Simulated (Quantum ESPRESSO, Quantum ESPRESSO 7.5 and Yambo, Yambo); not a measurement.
**PtSe2 (1T monolayer): Bethe-Salpeter spectra with Yambo**

Wanted: excitons and ε₂ of PtSe2 (1T monolayer), with cost.

Method: PBE and many-body steps on it, plane waves, in Quantum ESPRESSO 7.5 and Yambo 5.3.0.

Most raw output is cut from this account.

## Step 1: The starting structure

The cell holds 3 atoms: 1 Pt and 2 Se. Cell: a = 3.751 Å, b = 3.751 Å, c = 15.000 Å, α = 90.0°, β = 90.0°, γ = 120.0°. Vacuum lies along c.

The structure was relaxed with PBE. The runs that relaxed it are not among those shown. Spin-orbit coupling is left out unless a step names it.

## Step 2: Empty states on the mesh, 6×6×1 mesh, 118 bands

This step: Quantum ESPRESSO 7.5; DFT, PBE, plane waves, norm-conserving pseudopotentials.

The sums over transitions need many empty states on a uniform mesh; this step solves for them.

pw.in

```
&control
  calculation = 'nscf'
  prefix = 'x'
  outdir = 'o'
  pseudo_dir = 'pseudo'
/
&system
  ibrav = 0
  nat = 3
  ntyp = 2
  ecutwfc = 104.0
  nbnd = 118
  force_symmorphic = .true.
/
&electrons
  conv_thr = 1e-9
  electron_maxstep = 80
  diago_full_acc = .true.
  diago_thr_init = 5e-6
/
ATOMIC_SPECIES
  Pt 195.08 Pt.upf
  Se 78.971 Se.upf
CELL_PARAMETERS angstrom
  3.7512086839 0.0000000000 0.0000000000
  -1.8756043420 3.2486420151 0.0000000000
  0.0000000000 0.0000000000 15.0000000000
ATOMIC_POSITIONS crystal
  Pt 0.0000000000 0.0000000000 0.5000000000
  Se 0.3333333333 0.6666666667 0.5869754134
  Se 0.6666666667 0.3333333333 0.4130245866
K_POINTS automatic
  6 6 1 0 0 0
```

Launch:

```console
OMP_NUM_THREADS=1 mpirun -n 4 pw.x -nk 4 -in pw.in > pw.out
```

Run time: 55 s. Hardware: 4 MPI ranks of Arm Neoverse V1, shared host; peak memory 1.3 GiB; 3.6 min of CPU time.

This step gave:

| Item | Value |
| --- | --- |
| gap | 1.671 eV |
| k of the valence top | 0.1667, 0.1667, 0 |
| k of the conduction bottom | 0, 0.1667, 0 |
| least direct gap | 1.743 eV |
| k points computed | 7 |
| lowest point of the top converged band, above the valence top | 34.85 eV |

On this mesh the gap is 1.671 eV.

The density comes from a self-consistent run that is not shown.

## Step 3: Conversion and set-up

This step: Yambo 5.3.0; conversion and set-up on PBE, plane waves, norm-conserving pseudopotentials.

The states are converted to the many-body program's format and the q mesh is built.

Launch:

```console
(cd o/x.save; p2y > p2y.log; mv SAVE ../..); yambo > setup.log
```

## Step 4: Screening and self-energy, 6×6×1 mesh, 118 bands, screening to 108.8 eV

G0W0 replaces the xc potential by the self-energy, built once from these orbitals. Only a window of levels is corrected, while the sums run over the empty bands that the input names.

This step: G0W0 on PBE, plane waves, norm-conserving pseudopotentials.

gw1.in

```
HF_and_locXC
gw0
dyson
ppa
em1d
rim_cut
rim_w
RandQpts= 3000000
RandGvec= 100 RL
CUTGeo= "slab z"
RandGvecW= 9 RL
EXXRLvcs= 104 Ry
VXCRLvcs= 416 Ry
Chimod= "HARTREE"
% BndsRnXp
 1 | 118 |
%
NGsBlkXp= 8 Ry
% LongDrXp
 1 | 1 | 0 |
%
% GbndRnge
 1 | 118 |
%
DysSolver= "n"
ExtendOut
PPAPntXp= 27.21138 eV
% QPkrange
 5 | 5 | 32 | 35 |
 2 | 2 | 32 | 35 |
 1 | 1 | 32 | 35 |
%
```

Launch:

```console
OMP_NUM_THREADS=2 mpirun -n 2 yambo -F gw1.in -J gw1 -C gw1 > gw1.log
```

Numbers from this step:

```yaml
g0w0_gap_on_the_points_computed: 2.766 eV
starting_gap_on_the_mesh: 1.671 eV
k_of_the_valence_top: 0.1667, 0.1667, 0
k_of_the_conduction_bottom: 0, 0.1667, 0
least_direct_g0w0_gap_on_the_computed_points: 2.789 eV
```

The gap on the mesh goes from 1.67 eV to 2.77 eV, a correction of +1.09 eV.

The gap opens by 1.095 eV; the next steps shift the empty bands rigidly by 1.046 eV, the correction at the start's least direct gap.

## Step 5: Excitons

Light makes an electron and a hole together. The Bethe-Salpeter equation adds their screened attraction and their exchange, in a window of bands around the gap.

This step: Bethe-Salpeter equation on PBE with a scissors shift, plane waves, norm-conserving pseudopotentials.

bse2.in

```
optics
bss
bse
em1s
dipoles
rim_cut
rim_w
RandQpts= 3000000
RandGvec= 100 RL
CUTGeo= "slab z"
RandGvecW= 9 RL
Chimod= "HARTREE"
BSKmod= "SEX"
BSEmod= "resonant"
BSSmod= "d"
BSENGexx= 30 Ry
BSENGBlk= 4 Ry
% BSEQptR
 1 | 1 |
%
% BSEBands
 30 | 35 |
%
% BEnRange
 0 | 5 | eV
%
% BDmRange
 0.05 | 0.05 | eV
%
BEnSteps= 101
% BLongDir
 1 | 0 | 0 |
%
% BndsRnXs
 1 | 54 |
%
NGsBlkXs= 4 Ry
% LongDrXs
 1 | 1 | 0 |
%
% KfnQP_E
 1.046 | 1.0 | 1.0 |
%
WRbsWF
FFTGvecs= 47 Ry
```

Launch:

```console
OMP_NUM_THREADS=2 mpirun -n 2 yambo -F bse2.in -J bse2 -C bse2 > bse2.log
```

This step gave:

| Property | Result |
| --- | --- |
| transitions in the window | 288 |
| direct gap of the transition levels | 2.789 eV |
| lowest state | 1.987 eV |
| first strong exciton (over a fiftieth of the strongest listed) | 1.987 eV |
| binding of the lowest state below the direct gap | 0.8015 eV |

The lowest state lies at 1.987 eV, 0.801 eV under the direct gap.

Lines within 3 meV are set at the lowest of them, and the highest group, which the list may cut short, is left out. Exciton lines, with heights relative to the strongest:

```csv
position (eV),lines merged,"strength, relative"
1.987,1,6.4
1.993,3,100
2.006,2,0.1
2.033,2,9.4
2.057,2,0.1
2.066,1,0.2
2.080,2,0.3
2.092,2,0.2
2.102,2,0.5
2.118,4,0.5
2.138,1,0.0
```

The Im polarisability of the sheet has structure finer than the step of the table below, so its rows give means over 0.2 eV, whole bins alone (the curve runs from 0 to 5 eV). Peaks (eV: height): BSE 2.00: 149, 2.70: 40.8; no electron-hole interaction 2.85: 107, 3.50: 35.8, 3.70: 31.4, 4.65: 17.6.

Sheet polarisability (bohr); field along x; broadening 0.05 eV; transition window only. Limits: finite bands, cutoff and mesh; no spin polarisation; d states lean on the start; no spin-orbit coupling; exciton not shown settled in the k mesh. Im polarisability of the sheet against photon energy; means over each step:

```csv
photon energy (eV),BSE,no electron-hole interaction
0.2,0.166,0.0766
0.4,0.206,0.0881
0.6,0.263,0.102
0.8,0.348,0.121
1.0,0.486,0.145
1.2,0.735,0.178
1.4,1.26,0.223
1.6,2.79,0.291
1.8,12.6,0.398
2.0,85.4,0.583
2.2,16.0,0.961
2.4,4.97,1.97
2.6,20.4,7.30
2.8,24.3,64.6
3.0,17.3,18.7
3.2,5.63,4.92
3.4,7.55,19.4
3.6,3.35,25.5
3.8,8.96,22.8
4.0,8.13,9.25
4.2,5.84,12.7
4.4,4.43,4.72
4.6,2.05,10.7
4.8,0.650,8.04
```

## Step 6: Results

| Item | Value |
| --- | --- |
| excitons | lowest state 1.987 eV (not settled in the k mesh) |

In words: On the 6×6×1 mesh the lowest exciton lies at 1.987 eV, 0.801 eV below the direct gap. A rigid shift treats all transitions alike. In the G0W0 table the openings from the upper filled bands to the empty bands at the same k run from +0.97 to +1.33 eV (median +1.19), where the shift is +1.05 eV, so peaks stand off by such differences. Lines within a few meV of each other can be one level split by numerical noise, or distinct levels. Screening is static and electronic alone, and only transitions inside the band window count. The runs have no spin polarisation. For a closed low-spin shell that is the natural state; where a d or f shell is open it is a constraint, and the gap is then not the crystal's own. With d states at the gap, one-shot GW leans hard on its start. The many-body steps are scalar-relativistic: spin-orbit coupling is not in them.

[Paths, hosts, dates, memory and timing lines, banners, echoed tables and standing remarks are left out of the program output.]

[Logs are printed without paths, hosts, clocks, repeated set-up lines and the standing remarks that a program may print on its own settings, such as how far it seeks lower states.]

[Runs of the session that timed out or met a known fault of the program may be left out.]

[Hosts, paths, dates, database ids (printed as entryN), source tags and the programs' standing remarks are cut or masked in the printed files.]
